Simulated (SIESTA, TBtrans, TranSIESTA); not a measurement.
**Green-function transport: Mo chain with one bond drawn out by 0.3 Å, first of a series**

Aim: the trend of the conductance over a series that starts from Mo chain with one bond drawn out by 0.3 Å. The current runs along the third cell vector; the first and last atoms are layers of the leads.

Method: PBE, numerical atomic orbitals (SZP), PseudoDojo norm-conserving files converted to PSML; Green functions with half-infinite leads, in the first sound run; inputs show where later runs differ, in SIESTA 5.4.2, TranSIESTA 5.4.2 and TBtrans 5.4.2.

## Step 1: The structure

The cell holds 12 atoms: 12 Mo. Cell: a = 9.000 Å, b = 9.000 Å, c = 27.300 Å, α = 90.0°, β = 90.0°, γ = 90.0°. Regions: left electrode layer, 4 atoms (4 Mo); scattering region, 4 atoms (4 Mo); right electrode layer, 4 atoms (4 Mo). Vacuum lies along a and b. The structure's axis is c.

Coordinates:

```xyz
12
Lattice="9.0000 0.0000 0.0000 0.0000 9.0000 0.0000 0.0000 0.0000 27.3000" Properties=species:S:1:pos:R:3
Mo    4.5000    4.5000    1.1250
Mo    4.5000    4.5000    3.3750
Mo    4.5000    4.5000    5.6250
Mo    4.5000    4.5000    7.8750
Mo    4.5000    4.5000   10.1250
Mo    4.5000    4.5000   12.3750
Mo    4.5000    4.5000   14.9250
Mo    4.5000    4.5000   17.1750
Mo    4.5000    4.5000   19.4250
Mo    4.5000    4.5000   21.6750
Mo    4.5000    4.5000   23.9250
Mo    4.5000    4.5000   26.1750
```

## Step 2: One principal layer of the lead

First the electrode alone: a periodic run of one principal layer, saved for the self-energies. Its Fermi level is the reference for all that follows.

ELEC.fdf

```
SystemLabel ELEC
NumberOfAtoms 4
NumberOfSpecies 1
%block ChemicalSpeciesLabel
  1 42 Mo
%endblock ChemicalSpeciesLabel
LatticeConstant 1.0 Ang
%block LatticeVectors
  9.000000 0.000000 0.000000
  0.000000 9.000000 0.000000
  0.000000 0.000000 9.000000
%endblock LatticeVectors
AtomicCoordinatesFormat Ang
%block AtomicCoordinatesAndAtomicSpecies
  4.500000 4.500000 1.125000 1
  4.500000 4.500000 3.375000 1
  4.500000 4.500000 5.625000 1
  4.500000 4.500000 7.875000 1
%endblock AtomicCoordinatesAndAtomicSpecies
XC.Functional GGA
XC.Authors PBE
PAO.BasisSize SZP
PAO.EnergyShift 0.01 Ry
PAO.SplitNorm 0.15
Mesh.Cutoff 300 Ry
ElectronicTemperature 300 K
Spin non-polarized
MaxSCFIterations 200
SCF.MustConverge true
SCF.DM.Tolerance 0.0001
SCF.H.Tolerance 0.001 eV
SCF.Mixer.Method Pulay
SCF.Mixer.Weight 0.1
SCF.Mixer.History 10
WriteMullikenPop 1
%block kgrid.MonkhorstPack
  1 0 0 0.0
  0 1 0 0.0
  0 0 34 0.0
%endblock kgrid.MonkhorstPack
Diag.ParallelOverK true
TS.HS.Save true
TS.DE.Save true
```

Started as:

```sh
$ OMP_NUM_THREADS=1 mpirun -n 2 siesta ELEC.fdf > s0.lead.out
```

The program printed:

```text
[set-up: chosen lines alone; mixer, timer, moment and ruler lines and repeats of a warning are left out throughout]
                           *  WELCOME TO SIESTA  *
reinit: Reading from file ELEC.fdf
reinit: System Label: ELEC
Semicore shell(s) with  8 electrons included in the valence for Mo
%block PAO.Basis                 # Define Basis set
# WARNING: This information might be incomplete!
Mo                    5                    # Species label, number of l-shells
 n=4   0   1                         # n, l, Nzeta
   2.931
   1.000
 n=5   0   1                         # n, l, Nzeta
   7.780
   1.000
 n=4   1   1                         # n, l, Nzeta
   3.346
   1.000
 n=5   1   1                         # n, l, Nzeta
   7.780
   1.000
 n=4   2   1                         # n, l, Nzeta
   5.681
   1.000
%endblock PAO.Basis
siesta: System type = chain
initatomlists: Number of atoms, orbitals, and projectors:      4    52    72
redata: Spin configuration                          = none
redata: Mesh Cutoff                                 =   300.0000 Ry
redata: Max. number of SCF Iter                     =      200
Total number of electrons:    56.000000
siesta: k-grid: Number of k-points = 18
Attempting to read DM from file... Failed...
InitMesh: MESH = 96 x 96 x 96 = 884736
InitMesh: Mesh cutoff (required, used) =   300.000   314.456 Ry
[...]
iscf     Eharris(eV)        E_KS(eV)     FreeEng(eV)     dDmax    Ef(eV) dHmax(eV)
   scf:    1    -7606.900190    -7621.044605    -7621.065228  0.549317 -1.943335  7.504459
   scf:    2    -7623.505497    -7622.318832    -7622.338105  0.036997 -2.358694  5.830653
   scf:    3    -7625.277053    -7624.134226    -7624.152210  0.149829 -3.761668  0.758599
   scf:    4    -7624.028026    -7624.122317    -7624.140601  0.058689 -4.246498  1.064356
   scf:    5    -7624.193144    -7624.175342    -7624.195301  0.037773 -3.821601  0.146218
   scf:    6    -7624.144543    -7624.161965    -7624.182148  0.014195 -3.684946  0.542891
   scf:    7    -7624.183520    -7624.173697    -7624.193525  0.007938 -3.765657  0.263976
   scf:    8    -7624.179622    -7624.177464    -7624.197019  0.008070 -3.845340  0.008027
   scf:    9    -7624.177539    -7624.177503    -7624.197015  0.000522 -3.844356  0.009321
   scf:   10    -7624.177502    -7624.177503    -7624.197019  0.000184 -3.846124  0.004975
mix: Pulay -- inversion failed, > SVD [rank/size] 4 / 9
   scf:   11    -7624.177468    -7624.177486    -7624.197022  0.000349 -3.848642  0.002366
   scf:   12    -7624.177479    -7624.177483    -7624.197022  0.000093 -3.847797  0.000750
SCF Convergence by DM+H criterion
max |DM_out - DM_in|         :     0.0000934045
max |H_out - H_in|      (eV) :     0.0007503075
SCF cycle converged after 12 iterations
[...]
siesta: E_KS(eV) =            -7624.1775
[...]
Max    0.000000    constrained
[...]
siesta: Final energy (eV):
siesta:  Band Struct. =   -1577.220028
siesta:       Kinetic =    2461.375787
siesta:       Hartree =    6003.433296
siesta:         Edftu =       0.000000
siesta:       Eso     =       0.000000
siesta:    Ext. field =       0.000000
siesta:         Exch. =   -1034.050051
siesta:         Corr. =     -80.201119
siesta:     Bulk bias =       0.000000
siesta:   Exch.-corr. =   -1114.251169
siesta:  Ion-electron =  -14892.432279
siesta:       Ion-ion =     -82.303117
siesta:       Ekinion =       0.000000
siesta: D3 dispersion =       0.000000
siesta:         Total =   -7624.177483
siesta:         Fermi =      -3.847797
[...]
WARNING: BASIS_ENTHALPY and BASIS_HARRIS_ENTHALPY files are deprecated. They will be removed in future releases.
[...]
Mulliken Atomic Populations:
Atom #   charge [q] valence [e]  Species
     1    -0.000000   14.000000  Mo
     2     0.000000   14.000000  Mo
     3    -0.000000   14.000000  Mo
     4     0.000000   14.000000  Mo
--------------------
 Total    -0.000000
[...]
Job completed
Job completed
```

Wall time 7.3 s (2 MPI ranks of Arm Neoverse V2, shared host); peak memory 0.43 GiB.

Numbers from this step:

```yaml
free_energy: -7624.1970 eV
fermi_energy: -3.848 eV
orbitals: 52
largest_coupling_past_the_next_principal_layer: 0 eV
```

SIESTA lists orbital radii in bohr. The longest on the lead's atoms, 7.78 bohr, is 4.12 Å, so two such orbitals overlap up to 8.23 Å; the nearest atoms of layers two apart are 11.25 Å apart. The projectors of the pseudopotentials let the Hamiltonian reach a little farther than the overlap.

The open system couples each principal layer to its neighbours alone. The stored Hamiltonian has no element past the next layer.

## Step 3: Self-consistent junction, 0 V, case stretch 0.3 Å

This step: PBE, numerical atomic orbitals (SZP), PseudoDojo norm-conserving files converted to PSML; open system by non-equilibrium Green functions (TranSIESTA 5.4.2).

Now the junction itself. A periodic cycle gives a start, then the density is found from Green functions with open boundaries, summed on a complex contour that starts below the deepest valence shell.

DEV.fdf

```
SystemLabel DEV
NumberOfAtoms 12
NumberOfSpecies 1
%block ChemicalSpeciesLabel
  1 42 Mo
%endblock ChemicalSpeciesLabel
LatticeConstant 1.0 Ang
%block LatticeVectors
  9.000000 0.000000 0.000000
  0.000000 9.000000 0.000000
  0.000000 0.000000 27.300000
%endblock LatticeVectors
AtomicCoordinatesFormat Ang
%block AtomicCoordinatesAndAtomicSpecies
  4.500000 4.500000 1.125000 1
  4.500000 4.500000 3.375000 1
  4.500000 4.500000 5.625000 1
  4.500000 4.500000 7.875000 1
  4.500000 4.500000 10.125000 1
  4.500000 4.500000 12.375000 1
  4.500000 4.500000 14.925000 1
  4.500000 4.500000 17.175000 1
  4.500000 4.500000 19.425000 1
  4.500000 4.500000 21.675000 1
  4.500000 4.500000 23.925000 1
  4.500000 4.500000 26.175000 1
%endblock AtomicCoordinatesAndAtomicSpecies
XC.Functional GGA
XC.Authors PBE
PAO.BasisSize SZP
PAO.EnergyShift 0.01 Ry
PAO.SplitNorm 0.15
Mesh.Cutoff 300 Ry
ElectronicTemperature 300 K
Spin non-polarized
MaxSCFIterations 200
SCF.MustConverge true
SCF.DM.Tolerance 0.002
SCF.H.Tolerance 0.03 eV
TS.SCF.DM.Tolerance 0.0001
TS.SCF.H.Tolerance 2.205e-04 Ry
SCF.Mixer.Method Pulay
SCF.Mixer.Weight 0.1
SCF.Mixer.History 10
WriteMullikenPop 1
%block kgrid.MonkhorstPack
  1 0 0 0.0
  0 1 0 0.0
  0 0 6 0.0
%endblock kgrid.MonkhorstPack
%block TS.Elecs
  Left
  Right
%endblock TS.Elecs
%block TS.Elec.Left
  HS ELEC.TSHS
  DM-init bulk
  chemical-potential Left
  semi-inf-direction -A3
  electrode-position 1
  bulk true
  Eta 0.0001 eV
  Out-of-core true
  tbt.Out-of-core false
%endblock TS.Elec.Left
%block TS.Elec.Right
  HS ELEC.TSHS
  DM-init bulk
  chemical-potential Right
  semi-inf-direction +A3
  electrode-position end -1
  bulk true
  Eta 0.0001 eV
  Out-of-core true
  tbt.Out-of-core false
%endblock TS.Elec.Right
%block TS.ChemPots
  Left
  Right
%endblock TS.ChemPots
%block TS.ChemPot.Left
  mu V/2
  contour.eq
    begin
      C-Left
      T-Left
    end
%endblock TS.ChemPot.Left
%block TS.Contour.C-Left
  part circle
  from -80.0 eV + V/2 to -10 kT + V/2
  points 40
  method g-legendre
%endblock TS.Contour.C-Left
%block TS.Contour.T-Left
  part tail
  from prev to inf
  points 10
  method g-fermi
%endblock TS.Contour.T-Left
%block TS.ChemPot.Right
  mu -V/2
  contour.eq
    begin
      C-Right
      T-Right
    end
%endblock TS.ChemPot.Right
%block TS.Contour.C-Right
  part circle
  from -80.0 eV - V/2 to -10 kT - V/2
  points 40
  method g-legendre
%endblock TS.Contour.C-Right
%block TS.Contour.T-Right
  part tail
  from prev to inf
  points 10
  method g-fermi
%endblock TS.Contour.T-Right
TS.Elecs.Neglect.Principal true
TS.Contours.Eq.Pole 2.5 eV
%block TS.Contours.nEq
  neq
%endblock TS.Contours.nEq
%block TS.Contour.nEq.neq
  part line
  from -|V|/2 - 5 kT to |V|/2 + 5 kT
  delta 0.02 eV
  method mid-rule
%endblock TS.Contour.nEq.neq
SaveElectrostaticPotential true
DM.UseSaveDM true
SolutionMethod transiesta
TS.Voltage 0 eV
TS.SCF.dQ.Converge false
TS.Contours.nEq.Eta 0.005 eV
```

Started as:

```sh
$ OMP_NUM_THREADS=1 mpirun -n 2 siesta DEV.fdf > s0.scf0.out
```

The program printed:

```text
[set-up: chosen lines alone; mixer, timer, moment and ruler lines and repeats of a warning are left out throughout]
                           *  WELCOME TO SIESTA  *
reinit: Reading from file DEV.fdf
reinit: System Label: DEV
Semicore shell(s) with  8 electrons included in the valence for Mo
# WARNING: This information might be incomplete!
siesta: System type = chain
initatomlists: Number of atoms, orbitals, and projectors:     12   156   216
redata: Spin configuration                          = none
redata: Mesh Cutoff                                 =   300.0000 Ry
redata: Max. number of SCF Iter                     =      200
Total number of electrons:   168.000000
siesta: k-grid: Number of k-points = 4
ts: Voltage                                         =    0.0000 Volts
ts: Electronic temperature                          =  300.000000 K
ts: Solution method                                 =    BTD
ts:           >> Electrodes <<
ts: >> Left
ts:   Semi-infinite direction for electrode         = negative wrt. E3
ts:   Chemical shift                                =    0.000000 eV
ts:   Electronic temperature                        =  300.000000 K
ts:   Bulk H, S in electrode region                 =    T
ts: >> Right
ts:   Semi-infinite direction for electrode         = positive wrt. E3
ts:   Chemical shift                                =    0.000000 eV
ts:   Electronic temperature                        =  300.000000 K
ts:   Bulk H, S in electrode region                 =    T
ts:            >> Residual contour <<
ts:    Number of poles                              =   16
ts:          >> Equilibrium contour <<
 Left principal cell is perfect!
 Right principal cell is perfect!
Attempting to read DM, EDM from TSDE file... Failed...
Attempting to read DM from file... Failed...
transiesta: Initialization run using siesta
InitMesh: MESH = 96 x 96 x 288 = 2654208
InitMesh: Mesh cutoff (required, used) =   300.000   307.583 Ry
[...]
iscf     Eharris(eV)        E_KS(eV)     FreeEng(eV)     dDmax    Ef(eV) dHmax(eV)
   scf:    1   -22804.141651   -22856.447187   -22856.506504  0.620577 -1.895561 20.580360
   scf:    2   -22463.652609   -22745.894423   -22745.975734  0.953450 -2.617453 58.345109
   scf:    3   -22680.554350   -22838.165526   -22838.237038  0.847731 -2.252132 33.597550
   scf:    4   -22835.671520   -22837.600399   -22837.677993  0.080135 -2.344979 36.378584
   scf:    5   -22865.507848   -22863.181900   -22863.229161  0.359250 -3.510505 13.152222
   scf:    6   -22874.244845   -22871.903023   -22871.967114  0.201742 -3.970621  1.752586
   scf:    7   -22872.341904   -22872.154208   -22872.218025  0.024050 -3.984270  1.023066
   scf:    8   -22872.265525   -22872.318585   -22872.379957  0.051424 -4.026770  0.622373
   scf:    9   -22872.286142   -22872.328642   -22872.389684  0.020081 -3.986036  0.286672
   scf:   10   -22872.131151   -22872.285207   -22872.343324  0.044514 -3.980260  0.650786
   scf:   11   -22872.115825   -22872.307060   -22872.364409  0.036622 -4.000828  0.766190
   scf:   12   -22872.373261   -22872.353833   -22872.412034  0.014357 -3.973675  0.194046
   scf:   13   -22872.355985   -22872.359254   -22872.417588  0.007603 -3.960201  0.145779
   scf:   14   -22872.359895   -22872.360073   -22872.418554  0.003546 -3.958699  0.030529
   scf:   15   -22872.360057   -22872.360078   -22872.418584  0.000355 -3.957660  0.012145
SCF Convergence by DM+H criterion
max |DM_out - DM_in|         :     0.0003553176
max |H_out - H_in|      (eV) :     0.0121453960
SCF cycle converged after 15 iterations
[...]
*  WELCOME TO TRANSIESTA  *
[...]
transiesta: Initializing bulk DM in electrodes.
[...]
transiesta: Charge distribution, target =    168.00000
Total charge                  [Q]  :    168.00000
Device                        [D]  :     55.16594
Left                          [E1] :    55.16263
Left                 / device [C1] :     0.83572
Right                         [E2] :    55.16263
Right                / device [C2] :     0.83572
Other                         [O]  :      0.83737
Excess charge                [dQ]  :  3.19943E-06
ts-q:         D        E1        C1        E2        C2         dQ
ts-q:    55.266    55.163     0.879    55.163     0.877  0.185E+00
[...]
iscf     Eharris(eV)        E_KS(eV)     FreeEng(eV)     dDmax    Ef(eV) dHmax(eV)
ts-scf:    1   -29627.411633   -29626.088496   -29626.088496  0.024399 -3.957660  1.172729
ts-q:    54.427    55.163     0.795    55.163     0.800 -0.815E+00
ts-scf:    2   -29605.340460   -29617.536316   -29617.536316  0.066070 -3.957660  6.232509
ts-q:    55.204    55.163     0.852    55.163     0.853  0.723E-01
ts-scf:    3   -29630.210942   -29624.699972   -29624.699972  0.080226 -3.957660  1.201796
ts-q:    55.144    55.163     0.859    55.163     0.858  0.233E-01
ts-scf:    4   -29625.083015   -29624.920946   -29624.920946  0.021949 -3.957660  0.081918
ts-q:    55.133    55.163     0.853    55.163     0.856  0.495E-02
ts-scf:    5   -29625.233530   -29625.078944   -29625.078944  0.005161 -3.957660  0.157153
ts-q:    55.129    55.163     0.853    55.163     0.853 -0.248E-02
ts-scf:    6   -29625.419986   -29625.250279   -29625.250279  0.003554 -3.957660  0.119682
ts-q:    55.145    55.163     0.856    55.163     0.856  0.205E-01
ts-scf:    7   -29626.521730   -29625.885390   -29625.885390  0.005466 -3.957660  0.075842
ts-q:    55.137    55.163     0.855    55.163     0.855  0.962E-02
ts-scf:    8   -29625.693769   -29625.790396   -29625.790396  0.001136 -3.957660  0.016611
ts-q:    55.104    55.163     0.850    55.163     0.851 -0.317E-01
ts-scf:    9   -29625.034689   -29625.418308   -29625.418308  0.002541 -3.957660  0.279347
ts-q:    55.136    55.163     0.856    55.163     0.856  0.103E-01
ts-scf:   10   -29626.188180   -29625.801942   -29625.801942  0.002848 -3.957660  0.004920
ts-q:    55.141    55.163     0.856    55.163     0.855  0.144E-01
ts-scf:   11   -29625.822619   -29625.812057   -29625.812057  0.000304 -3.957660  0.037672
ts-q:    55.136    55.163     0.855    55.163     0.855  0.958E-02
ts-scf:   12   -29625.757873   -29625.785303   -29625.785303  0.000432 -3.957660  0.000557
ts-q:    55.136    55.163     0.855    55.163     0.855  0.942E-02
ts-scf:   13   -29625.778426   -29625.781876   -29625.781876  0.000031 -3.957660  0.001409
SCF Convergence by DM+H criterion
max |DM_out - DM_in|         :     0.0000305419
max |H_out - H_in|      (eV) :     0.0014089854
     Q(TS) - Q(dev)          :     0.0094163532
SCF cycle converged after 13 iterations
[...]
siesta: E_KS(eV) =           -22873.5377
[...]
Max    2.278331    constrained
[...]
Max    2.278331    constrained
[...]
transiesta: Charge distribution, target =    168.00000
Total charge                  [Q]  :    168.00942
Device                        [D]  :     55.13604
Left                          [E1] :    55.16263
Left                 / device [C1] :     0.85536
Right                         [E2] :    55.16263
Right                / device [C2] :     0.85538
Other                         [O]  :      0.83737
Excess charge                [dQ]  :  9.41635E-03
[...]
siesta: Final energy (eV):
siesta:  Band Struct. =   -4749.649979
siesta:       Kinetic =    7375.457833
siesta:       Hartree =   17859.574230
siesta:         Edftu =       0.000000
siesta:       Eso     =       0.000000
siesta:    Ext. field =       0.000000
siesta:         Exch. =   -3100.044844
siesta:         Corr. =    -240.281388
siesta:     Bulk bias =       0.000000
siesta:   Exch.-corr. =   -3340.326231
siesta:  Ion-electron =  -44388.411912
siesta:       Ion-ion =    -379.831642
siesta:       Ekinion =       0.000000
siesta: D3 dispersion =       0.000000
siesta:         Total =  -22873.537723
ts:         E-dN  =       0.000000
ts:     Band Stru =   -1583.959588
ts:       Kinetic =    2463.650730
ts:      Ion-elec =  -46228.848962
ts:         Total =  -29625.781876
siesta:         Fermi =      -3.957660
siesta: Atomic forces (eV/Ang):
siesta:      1    0.000000   -0.000000   -0.006281
siesta:      2   -0.000000   -0.000000   -0.013318
siesta:      3   -0.000000   -0.000000    0.187803
siesta:      4   -0.000000   -0.000000   -0.656976
siesta:      5   -0.000000   -0.000000    2.278331
siesta:      6    0.000000   -0.000000   -0.503581
siesta:      7   -0.000000   -0.000000    0.503506
siesta:      8    0.000000   -0.000000   -2.278242
siesta:      9    0.000000   -0.000000    0.656939
siesta:     10   -0.000000   -0.000000   -0.187824
siesta:     11   -0.000000   -0.000000    0.013340
siesta:     12   -0.000000   -0.000000    0.006301
siesta: ----------------------------------------
siesta:    Tot   -0.000000   -0.000000   -0.000000
[...]
WARNING: BASIS_ENTHALPY and BASIS_HARRIS_ENTHALPY files are deprecated. They will be removed in future releases.
[...]
Mulliken Atomic Populations:
Atom #   charge [q] valence [e]  Species
     1    -0.000000   14.000000  Mo
     2    -0.000006   14.000006  Mo
     3    -0.003992   14.003992  Mo
     4    -0.004999   14.004999  Mo
     5    -0.034655   14.034655  Mo
     6     0.038956   13.961044  Mo
     7     0.038966   13.961034  Mo
     8    -0.034680   14.034680  Mo
     9    -0.005007   14.005007  Mo
    10    -0.003993   14.003993  Mo
    11    -0.000006   14.000006  Mo
    12     0.000000   14.000000  Mo
--------------------
 Total    -0.009416
[...]
dhscf: Vacuum level (max, mean) =    0.009832   -0.010177 eV
[...]
Job completed
Job completed
```

The job ended after 41 s (2 MPI ranks; peak memory 0.72 GiB).

This step gave:

- orbitals: 156
- excess charge of the open region: 0.00942 e

The open region is not held to a fixed charge; it ends 0.0094 electron over neutrality, which is small.

(Part 1 of 3 ends here.)

[Logs are printed without paths, hosts, clocks, repeated set-up lines and the standing remarks that a program may print on its own settings, such as how far it seeks lower states.]

[Hosts, paths, dates, database ids (printed as entryN), source tags and the programs' standing remarks are cut or masked in the printed files.]

[The hand estimate by Mott's formula is printed only where it lies within 25 % of the full integral.]
